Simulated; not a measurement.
# 3-layer 1T-PtSe2 (AA) in a perpendicular field

Wanted: the out-of-plane response of the 3-layer 1T-PtSe2 (AA). A positive field points along +c.

Main program and level: unnamed code; plane-wave DFT, PBE-D3(BJ), built-in PAW (set soft_1); PAW set soft_1.

### 1. The structure

The cell holds 9 atoms: 6 Se and 3 Pt. Its edges and angles: a = 3.750 Å, b = 3.750 Å, c = 57.003 Å, α = 90.0°, β = 90.0°, γ = 120.0°. Regions: layer 1: 1T-PtSe2, 3 atoms (2 Se and 1 Pt); layer 2: 1T-PtSe2, 3 atoms (2 Se and 1 Pt); layer 3: 1T-PtSe2, 3 atoms (2 Se and 1 Pt). Vacuum lies along c.

### 2. Relaxation

The starting cell is a guess, so the in-plane lattice and the atoms are relaxed first, with the slab cut off from its images along the normal.

File input.yaml:

```yaml
crystal:
  lattice:
    - [3.75, 0.0, 0.0]
    - [-1.875, 3.2475952642, 0.0]
    - [0.0, 0.0, 57.0031533873]
  atoms:
    - { symbol: Se, position: [0.6666666667, 0.3333333333, 0.3859435609] }
    - { symbol: Pt, position: [0.0, 0.0, 0.4058347218] }
    - { symbol: Se, position: [0.3333333333, 0.6666666667, 0.4257258827] }
    - { symbol: Se, position: [0.6666666667, 0.3333333333, 0.480108839] }
    - { symbol: Pt, position: [0.0, 0.0, 0.5] }
    - { symbol: Se, position: [0.3333333333, 0.6666666667, 0.519891161] }
    - { symbol: Se, position: [0.6666666667, 0.3333333333, 0.5742741173] }
    - { symbol: Pt, position: [0.0, 0.0, 0.5941652782] }
    - { symbol: Se, position: [0.3333333333, 0.6666666667, 0.6140564391] }
  periodic: [true, true, false]
kpoints:
  mp_grid: { grid: [12, 12, 1] }
hamiltonian:
  xc: pbe
  dispersion: d3bj
  pseudopotentials: { kind: paw, paw: { folder: soft_1 } }
scf:
  occupations: { method: fermi_dirac, width: 0.05 }
  convergence: { dr2_threshold: 1.0e-09 }
relax:
  f_tol: 0.004
  max_steps: 90
  cell: {}
output:
  write_potential: true
  write_density: true
  volumetric_format: npy
```

Started as:

```console
dft run input.yaml --threads 4 --pin off --max-ram 8192MiB --backend cpu --events-out ev --progress --plain --runs-dir out
```

Numbers of over 12 decimals in the logs are rounded to 6 here.

Output:

```text
Warning: relax.cell: scf.convergence.dr2_threshold = 1e-9 eV is looser than the 1.70085683183e-10 eV advised for a relaxation that steers and ends on the stress (1e-10 eV for each atom of the cell: 9, times the square of relax.cell.stress_2d_tol = 0.05 N/m over 23.0 Å (the atoms' height at the walk's start and 5 Å past either face), 2.174e-2 GPa, over a crystal's default 0.05). What an SCF threshold leaves in a stress goes as its square root, and in the free energy as the threshold itself, and one threshold admits the most on a small cell: [figures from the program's tests cut] Set scf.convergence.dr2_threshold to 1.70085683183e-10 eV or tighter. [rest of the remark cut]
Engine: dft, aarch64-unknown-linux-gnu
Pseudopotentials: kind: paw
Pseudopotential: Se, paw, valence charge 16, recommended cutoff 420 eV (normal), soft_1/Se.paw
Pseudopotential: Pt, paw, valence charge 18, recommended cutoff 420 eV (normal), soft_1/Pt.paw
Functional definition: PBE
  parameter kappa = 0.804
  parameter beta = 0.066725
  exchange = pbe_x(kappa = kappa, mu = beta*pi^2/3)
  correlation = pbe_c(beta = beta)
Crystal: 9 atoms, lattice volume = 694.212 Å³
Basis set: ecut = 420 eV, 13679 PW (Γ), exchange–correlation on 54×54×768 points (8 copies of the dense FFT grid, shifted against one another)
Bands: 90, of which v1, the nominal top of the filled ones, is band 75 counted from 1 (74 counted from 0)
Symmetry: 12 space group operations
Space group: P-3m1 (ITA 164), of the structure as read, at distance tolerance 8.9e-5 Å
k-points: 19 of 144
Non-local potential: Se, projectors of the file, l = 0: 2, l = 1: 2, l = 2: 3, l = 3: 1
Non-local potential: Pt, projectors of the file, l = 0: 3, l = 1: 2, l = 2: 2, l = 3: 1
PAW form: soft (Blöchl's): semilocal exchange-correlation on the pseudo side does not see the compensation charge
PAW one-centre angular grid: Se, 590 points (default); XC on 64 Gauss nodes
PAW one-centre angular grid: Pt, 590 points (default); XC on 64 Gauss nodes
Initial density: superposition of atomic densities (neutral atoms: chi_scale 0, normalization atom)
Initial wavefunctions: pseudopotential atomic-orbital guess
Functional: x = pbe(κ = 0.804, μ = 0.219515), c = pbe(β = 0.066725)
SCF iter   1: F=—  HF=-70397.045465 eV  |F-HF|=—  |Δ(HF+E_count)|=         —  Δρ=4.12e-2  dr2=1.30e1  ethr=3.10e-3  ⟨swp⟩=12.5  Hψ=9173  notcnv=0  defer=12
preconditioner: auto → Resta (q_TF=auto, 2.113 Å⁻¹)  ε∞=2.3  [insulator: Δε(μ)=1.067 eV  Ē_g=9.974 eV  σ=0.050 eV  W_gap=1.00  n_scr=128 (ndim 8)  ℏωp=11.4 eV  f_vac=0.712  D(μ)=0.00/eV (n_scr^D=0)  ε∞_Penn≈2.3  vacuum switching on, ρ_ref=7.2e-3 e/Å³]
SCF iter   2: F=—  HF=-70395.713187 eV  |F-HF|=—  |Δ(HF+E_count)|=    1.33e0  Δρ=2.15e-2  dr2=5.46e0  ethr=3.10e-3  ⟨swp⟩=4.3  Hψ=4349  notcnv=0  defer=136
preconditioner: auto → LDOS  [insulator: Δε(μ)=0.138 eV  Ē_g=10.399 eV  σ=0.050 eV  W_gap=0.57  n_scr=128 (ndim 8)  ℏωp=11.4 eV  f_vac=0.713  D(μ)=0.94/eV (n_scr^D=8)  ε∞_Penn≈2.2  β→1.0]
SCF iter   3: F=—  HF=-70394.641842 eV  |F-HF|=—  |Δ(HF+E_count)|=    1.07e0  Δρ=5.56e-3  dr2=1.28e-1  ethr=3.10e-3  ⟨swp⟩=3.0  Hψ=3258  notcnv=0  defer=116
SCF iter   4: F=—  HF=-70394.619438 eV  |F-HF|=—  |Δ(HF+E_count)|=   2.24e-2  Δρ=1.17e-3  dr2=3.75e-2  ethr=8.56e-5  ⟨swp⟩=4.6  Hψ=4207  notcnv=0  defer=121
SCF iter   5: F=—  HF=-70394.612714 eV  |F-HF|=—  |Δ(HF+E_count)|=   6.72e-3  Δρ=4.92e-4  dr2=9.56e-3  ethr=2.50e-5  ⟨swp⟩=2.8  Hψ=2505  notcnv=0  defer=121
SCF iter   6: F=—  HF=-70394.611727 eV  |F-HF|=—  |Δ(HF+E_count)|=   9.87e-4  Δρ=2.30e-4  dr2=2.42e-4  ethr=6.37e-6  ⟨swp⟩=3.1  Hψ=2476  notcnv=0  defer=121
SCF iter   7: F=—  HF=-70394.611820 eV  |F-HF|=—  |Δ(HF+E_count)|=   9.29e-5  Δρ=5.37e-5  dr2=2.95e-5  ethr=1.62e-7  ⟨swp⟩=3.3  Hψ=3666  notcnv=0  defer=121
SCF iter   8: F=—  HF=-70394.611825 eV  |F-HF|=—  |Δ(HF+E_count)|=   5.31e-6  Δρ=2.78e-5  dr2=6.64e-6  ethr=1.97e-8  ⟨swp⟩=3.2  Hψ=3399  notcnv=0  defer=121
SCF iter   9: F=—  HF=-70394.612150 eV  |F-HF|=—  |Δ(HF+E_count)|=   3.25e-4  Δρ=9.45e-6  dr2=1.00e-6  ethr=4.43e-9  ⟨swp⟩=4.0  Hψ=4143  notcnv=0  defer=121
SCF iter  10: F=—  HF=-70394.612150 eV  |F-HF|=—  |Δ(HF+E_count)|=   1.15e-8  Δρ=3.05e-6  dr2=7.27e-8  ethr=6.68e-10  ⟨swp⟩=3.0  Hψ=3326  notcnv=0  defer=121
SCF iter  11: F=—  HF=-70394.612150 eV  |F-HF|=—  |Δ(HF+E_count)|=   3.71e-8  Δρ=7.41e-7  dr2=4.22e-9  ethr=4.85e-11  ⟨swp⟩=3.7  Hψ=3399  notcnv=0  defer=121
SCF iter  12: F=-70394.612150 eV  HF=-70394.612150 eV  |F-HF|=2.12e-9  |Δ(HF+E_count)|=   2.82e-9  Δρ=1.75e-7  dr2=1.94e-10  ethr=1.00e-12  ⟨swp⟩=12.4  Hψ=12570  notcnv=0
SCF 1 converged in 12 iterations: F = -70394.612150 eV  dr2 = 1.94e-10
  greatest PAW one-centre occupation: 1.000 electrons in one spin orbital (limit 2), on the Pt atom at site 4 (counted from 0), in its partial waves of l = 0
relax step   1: F+E_penalty+E_count = -70394.61215009 eV  Δ(F+E_penalty+E_count) = +0.000e0 eV  max|allowed force component| = 2.166e0 eV/Å  Δτ_max = 0.0000 Å  P = +16.263 N/m  Ω = 694.212 Å³  fix = [c, alpha, beta]  reactions: c +0.000 N/m  (12 SCF iters, accepted)
Crystal: 9 atoms, lattice volume = 698.632 Å³
Basis set: ecut = 420 eV, 13739 PW (Γ), exchange–correlation on 54×54×768 points (8 copies of the dense FFT grid, shifted against one another)
Initial density: handed on by an earlier stage of this run
Initial wavefunctions: those handed on with the density
iter 1 solved again at ethr=1.29e-4 eV; its pass at ethr=3.10e-3 eV (dr2=1.94e-1 eV) is discarded
SCF iter   1: F=—  HF=-70395.684820 eV  |F-HF|=—  |Δ(HF+E_count)|=         —  Δρ=6.71e-3  dr2=1.96e-1  ethr=1.29e-4  ⟨swp⟩=4.4  Hψ=9387  notcnv=0
preconditioner: auto → LDOS  [insulator: Δε(μ)=0.146 eV  Ē_g=9.494 eV  σ=0.050 eV  W_gap=0.62  n_scr=128 (ndim 8)  ℏωp=11.4 eV  f_vac=0.709  D(μ)=0.67/eV (n_scr^D=6)  ε∞_Penn≈2.4  β→1.0]
SCF iter   2: F=—  HF=-70395.757964 eV  |F-HF|=—  |Δ(HF+E_count)|=   7.31e-2  Δρ=5.42e-3  dr2=5.50e-1  ethr=1.29e-4  ⟨swp⟩=5.7  Hψ=4427  notcnv=0  defer=2  recentre
SCF iter   3: F=—  HF=-70395.662549 eV  |F-HF|=—  |Δ(HF+E_count)|=   9.54e-2  Δρ=2.65e-3  dr2=7.70e-2  ethr=1.29e-4  ⟨swp⟩=5.1  Hψ=4504  notcnv=0  defer=109
SCF iter   4: F=—  HF=-70395.655430 eV  |F-HF|=—  |Δ(HF+E_count)|=   7.12e-3  Δρ=6.45e-4  dr2=2.61e-2  ethr=5.13e-5  ⟨swp⟩=2.8  Hψ=2462  notcnv=0  defer=114
SCF iter   5: F=—  HF=-70395.653745 eV  |F-HF|=—  |Δ(HF+E_count)|=   1.68e-3  Δρ=3.46e-4  dr2=3.08e-3  ethr=1.74e-5  ⟨swp⟩=2.8  Hψ=2435  notcnv=0  defer=114
[...]
relax step   4: F+E_penalty+E_count = -70395.77597699 eV  Δ(F+E_penalty+E_count) = -3.042e-2 eV  max|allowed force component| = 5.950e-2 eV/Å  Δτ_max = 0.1923 Å  P = +0.986 N/m  Ω = 686.790 Å³  energy of the carried Pulay correction = +6.309e-4 eV  fix = [c, alpha, beta]  reactions: c +0.000 N/m  (10 SCF iters, accepted)
[...]
relax step   5: F+E_penalty+E_count = -70395.78107772 eV  Δ(F+E_penalty+E_count) = -5.101e-3 eV  max|allowed force component| = 1.698e-2 eV/Å  Δτ_max = 0.1144 Å  P = +0.424 N/m  Ω = 692.831 Å³  energy of the carried Pulay correction = +1.169e-4 eV  fix = [c, alpha, beta]  reactions: c +0.000 N/m  (10 SCF iters, accepted)
[...]
relax step   6: F+E_penalty+E_count = -70395.78177077 eV  Δ(F+E_penalty+E_count) = -6.930e-4 eV  max|allowed force component| = 6.928e-3 eV/Å  Δτ_max = 0.0184 Å  P = +0.059 N/m  Ω = 693.541 Å³  energy of the carried Pulay correction = +5.673e-5 eV  fix = [c, alpha, beta]  reactions: c +0.000 N/m  (9 SCF iters, accepted)
[...]
relax step   7: F+E_penalty+E_count = -70395.78182959 eV  Δ(F+E_penalty+E_count) = -5.883e-5 eV  max|allowed force component| = 1.389e-3 eV/Å  Δτ_max = 0.0081 Å  P = -0.001 N/m  Ω = 693.449 Å³  energy of the carried Pulay correction = +6.456e-5 eV  fix = [c, alpha, beta]  reactions: c -0.000 N/m  (8 SCF iters, accepted)
Initial wavefunctions: pseudopotential atomic-orbital guess (no wavefunctions were taken with the density)
iter 1 solved again at ethr=7.73e-7 eV; its pass at ethr=3.10e-3 eV (dr2=1.16e-3 eV) is discarded
SCF iter   1: F=—  HF=-70395.781464 eV  |F-HF|=—  |Δ(HF+E_count)|=         —  Δρ=2.43e-6  dr2=2.57e-8  ethr=7.73e-7  ⟨swp⟩=6.4  Hψ=16423  notcnv=0
eigensolver tolerance schedule: the retry pair's looser diagonalisation over-reported the residual by 45024.32 of it (diagonalisation noise at an unbounded share of the residual, at the tolerance the schedule requests for it); recorded, not acted on — ethr = c·dr2/N_el stays at c = 1.0e-1
preconditioner: auto → LDOS  [insulator: Δε(μ)=0.248 eV  Ē_g=9.679 eV  σ=0.050 eV  W_gap=0.61  n_scr=128 (ndim 8)  ℏωp=11.5 eV  f_vac=0.726  D(μ)=1.58/eV (n_scr^D=10)  ε∞_Penn≈2.4  β→1.0]
SCF iter   2: F=—  HF=-70395.781774 eV  |F-HF|=—  |Δ(HF+E_count)|=   3.10e-4  Δρ=3.16e-6  dr2=6.93e-8  ethr=1.72e-11  ⟨swp⟩=6.6  Hψ=6892  notcnv=0
SCF iter   3: F=—  HF=-70395.781774 eV  |F-HF|=—  |Δ(HF+E_count)|=   1.56e-8  Δρ=1.09e-6  dr2=6.96e-9  ethr=1.72e-11  ⟨swp⟩=2.9  Hψ=3697  notcnv=0
SCF iter   4: F=—  HF=-70395.781774 eV  |F-HF|=—  |Δ(HF+E_count)|=   1.83e-9  Δρ=7.49e-7  dr2=4.35e-9  ethr=4.64e-12  ⟨swp⟩=2.2  Hψ=2460  notcnv=0
SCF iter   5: F=—  HF=-70395.781774 eV  |F-HF|=—  |Δ(HF+E_count)|=   2.34e-9  Δρ=3.56e-7  dr2=1.05e-9  ethr=2.90e-12  ⟨swp⟩=3.1  Hψ=2476  notcnv=0
SCF iter   6: F=-70395.781774 eV  HF=-70395.781774 eV  |F-HF|=1.28e-9  |Δ(HF+E_count)|=  2.47e-10  Δρ=4.22e-8  dr2=1.43e-11  ethr=1.00e-12  ⟨swp⟩=18.2  Hψ=13394  notcnv=0
the search or the solves at the SCF's close seem to have found levels that the self-consistency loop had missed (the run counts 1). By its estimate they hold under 1e-12 electrons; where the run keeps them, the occupations were computed again with them
SCF 8 converged in 6 iterations: F = -70395.781774 eV  dr2 = 1.43e-11
relax step   8: F+E_penalty+E_count = -70395.78177391 eV  Δ(F+E_penalty+E_count) = +5.569e-5 eV  max|allowed force component| = 1.375e-3 eV/Å  Δτ_max = 0.0000 Å  P = -0.013 N/m  Ω = 693.449 Å³  fix = [c, alpha, beta]  reactions: c -0.000 N/m  stress off target by 1.31e-2 N/m on what of the cell is left free  SCF on the basis re-selected at this cell (its energy is not comparable with the rows above)  (6 SCF iters)
basis re-selected at this cell: Δ(F+E_penalty+E_count) = +5.569e-5 eV, ΔP = -0.012 N/m vs the last step (what re-selecting the basis moved, of the pressure what is left beyond the Pulay correction that the steps carried, after the strain that the cell walked since its last selection, with what the two solves' SCF thresholds leave and, on support functions, any second-order correction that the steps lacked; it is no m [...]
WARN: The output density's exchange-correlation potential varies sharply where the density is thin. Do not read a vacuum level from v_tot or v_xc, or from such a field of the output density. On a cell that repeats whose density bears no net charge and no dipole along the vacuum's axis use v_es (v_loc + v_h of the components); under efield.dipole_correction with no amplitude use v_es + v_field, which holds any externa [...]
SCF converged after 6 iterations
Free energy (F): -70395.781774 eV
Harris-Foulkes:  -70395.781774 eV  (|F-HF|=1.28e-9)
Internal energy: -70395.767336 eV  (E = F + TS)
E sigma→0 (E₀):  -70395.774555 eV
Entropy (-TS):   -0.014438 eV (-1.604 meV/atom)
Fermi energy:    -4.684807 eV
--- Per-component energies (eV) ---
  E_band       = -5564.663916
  E_kinetic    = 2452.002206
  E_local      = -1604143.121109  (includes V_loc(G=0)·N_el)
  E_nonlocal   = -1512.528559
  E_hartree    = 800540.976050
  E_xc         = -1208.137131
  E_vxc        = -1357.334689  (∫ρ·V_xc dr)
  E_paw        = -41233.752319  (= ΣΔE_a)
  E_vpaw       = -2085.635609  (= ΣTr[D̂ρ^β])
  E_aug_tail   = 0.001108  (compensation charges beyond the density's cutoff)
  E_ewald      = 774712.561508
  E_disp       = -3.769091  (pairwise vdW)
  E_smearing   = -0.014438  (= −TS)
  E_closure    = -0.000000  (closes the sum)
  Σ components = -70395.781774   (vs F -70395.781774, Δ=0.00e0)
--- Forces (eV/Å), atoms counted from 1 ---
  atom   1  Se     0.00000000     0.00000000     0.00056899
  atom   2  Pt     0.00000000    -0.00000000    -0.00014833
  atom   3  Se     0.00000000    -0.00000000    -0.00080885
  atom   4  Se     0.00000000     0.00000000     0.00137543
  atom   5  Pt    -0.00000000     0.00000000     0.00000000
  atom   6  Se     0.00000000    -0.00000000    -0.00137543
  atom   7  Se     0.00000000     0.00000000     0.00080885
  atom   8  Pt    -0.00000000     0.00000000     0.00014833
  atom   9  Se     0.00000000    -0.00000000    -0.00056899
  max |Σ_I F_I| component: 2.89e-18 eV/Å
--- 2D stress c σ (N/m, compression-positive) ---
       -0.013116      -0.000000      -0.000000
       -0.000000      -0.013116       0.000000
       -0.000000       0.000000      -0.000000
  P = ½ c Tr σ = -0.0131 N/m
--- Band table (eV; the first three rows and the last of 19) ---
  k-point 0: bands = [... 71 lower, -5.7491, -5.7491, -5.7115, -4.6342, -3.3773, -3.3773, -2.8986, -2.8986, ... 11 higher]
  k-point 1: bands = [... 71 lower, -5.8805, -5.7341, -5.1623, -4.6608, -3.6156, -3.5125, -3.3587, -3.0279, ... 11 higher]
  k-point 2: bands = [... 71 lower, -6.0010, -5.7711, -5.4620, -4.9084, -3.9603, -3.9189, -3.7455, -3.3763, ... 11 higher]
  k-point 18: bands = [... 71 lower, -6.8367, -6.8367, -6.5170, -6.5170, -4.5571, -4.5571, -3.7676, -3.7676, ... 11 higher]
  the weakly bound empty levels are not read free of the cell's end (no_gap_told)
--- Relaxed structure (7 steps of the walk, 7 accepted, 1 SCFs on fresh bases) ---
  F+E_penalty+E_count = -70395.78177391 eV   max|allowed force component| = 1.375e-3 eV/Å   (the final SCF, on the basis selected at the relaxed cell)
  cell:  # Å, volume = 693.4487 Å³
    - [3.747938, 0, 0]
    - [-1.873969, 3.245810, 0]
    - [0, 0, 57.0031533873]
  atoms:
    - { symbol: Se, position: [0.666667, 0.333333, 0.391179] }
    - { symbol: Pt, position: [1.639311003572068e-17, 0, 0.414247] }
    - { symbol: Se, position: [0.333333, 0.666667, 0.436724] }
    - { symbol: Se, position: [0.666667, 0.333333, 0.477330] }
    - { symbol: Pt, position: [0, 0, 0.500000] }
    - { symbol: Se, position: [0.333333, 0.666667, 0.522670] }
    - { symbol: Se, position: [0.666667, 0.333333, 0.563276] }
    - { symbol: Pt, position: [-1.6393110035720683e-17, 0, 0.585753] }
    - { symbol: Se, position: [0.333333, 0.666667, 0.608821] }
```

Elapsed: 2.9 min, on 4 threads of Arm Neoverse V1, shared host; peak memory 2.2 GiB; 11 min of CPU time.

The steps of the relaxation:

| step | energy less that of the first step (eV) | largest force component (eV/Å) | volume (Å³) |
| --- | --- | --- | --- |
| 1 | 0.0000 | 2.1663 | 694.21 |
| 2 | -1.0417 | 0.2352 | 698.63 |
| 3 | -1.1334 | 0.1286 | 685.06 |
| 4 | -1.1638 | 0.0595 | 686.79 |
| 5 | -1.1689 | 0.0170 | 692.83 |
| 6 | -1.1696 | 0.0069 | 693.54 |
| 7 | -1.1697 | 0.0014 | 693.45 |
| 8* | -1.1696 | 0.0014 | 693.45 |

Relaxation steps marked * repeat the geometry before them on a plane-wave basis chosen anew for their cell, so energy and pressure can jump there.

Forces are held to the 12 operations that the run works with; a distortion that breaks them can't arise in this run.

| cell as run | before | after | change |
| --- | --- | --- | --- |
| a (Å) | 3.750 | 3.748 | -0.1 % |
| b (Å) | 3.750 | 3.748 | -0.1 % |

The atoms that moved most (Å, along periodic axes as changes of fractional coordinates times the final cell, across vacuum about the mean position):

| atom | dx | dy | dz | length |
| --- | --- | --- | --- | --- |
| Se7 | 0.000 | 0.000 | -0.627 | 0.627 |
| Se3 | 0.000 | 0.000 | 0.627 | 0.627 |
| Pt8 | 0.000 | 0.000 | -0.480 | 0.480 |
| Pt2 | 0.000 | 0.000 | 0.480 | 0.480 |
| Se9 | 0.000 | 0.000 | -0.298 | 0.298 |
| Se1 | 0.000 | 0.000 | 0.298 | 0.298 |
| Se4 | 0.000 | 0.000 | -0.158 | 0.158 |
| Se6 | 0.000 | 0.000 | 0.158 | 0.158 |

Final coordinates:

```cif
data_structure
_symmetry_space_group_name_H-M 'P 1'
_symmetry_Int_Tables_number 1
_cell_length_a 3.7479
_cell_length_b 3.7479
_cell_length_c 57.0032
_cell_angle_alpha 90.000
_cell_angle_beta 90.000
_cell_angle_gamma 120.000
_cell_volume 693.45
loop_
_atom_site_label
_atom_site_type_symbol
_atom_site_fract_x
_atom_site_fract_y
_atom_site_fract_z
_atom_site_occupancy
Se1 Se 0.66667 0.33333 0.39118 1
Pt2 Pt 0.00000 0.00000 0.41425 1
Se3 Se 0.33333 0.66667 0.43672 1
Se4 Se 0.66667 0.33333 0.47733 1
Pt5 Pt 0.00000 0.00000 0.50000 1
Se6 Se 0.33333 0.66667 0.52267 1
Se7 Se 0.66667 0.33333 0.56328 1
Pt8 Pt 0.00000 0.00000 0.58575 1
Se9 Se 0.33333 0.66667 0.60882 1
```

This step gave:

```yaml
energy_at_zero_smearing: -70395.7746 eV
```

The lattice constant a goes from 3.750 to 3.748 Å.

(Continued in part 2 of 2.)

[Logs are printed without paths, hosts, clocks, repeated set-up lines and the standing remarks that a program may print on its own settings, such as how far it seeks lower states.]

[Hosts, paths, dates, database ids (printed as entryN), source tags and the programs' standing remarks are cut or masked in the printed files.]

[Maps of the electrostatic potential energy from the program leave out the sawtooth potential of an applied field or a dipole correction, so their vacuum need not be flat; planar profiles and work functions include it.]
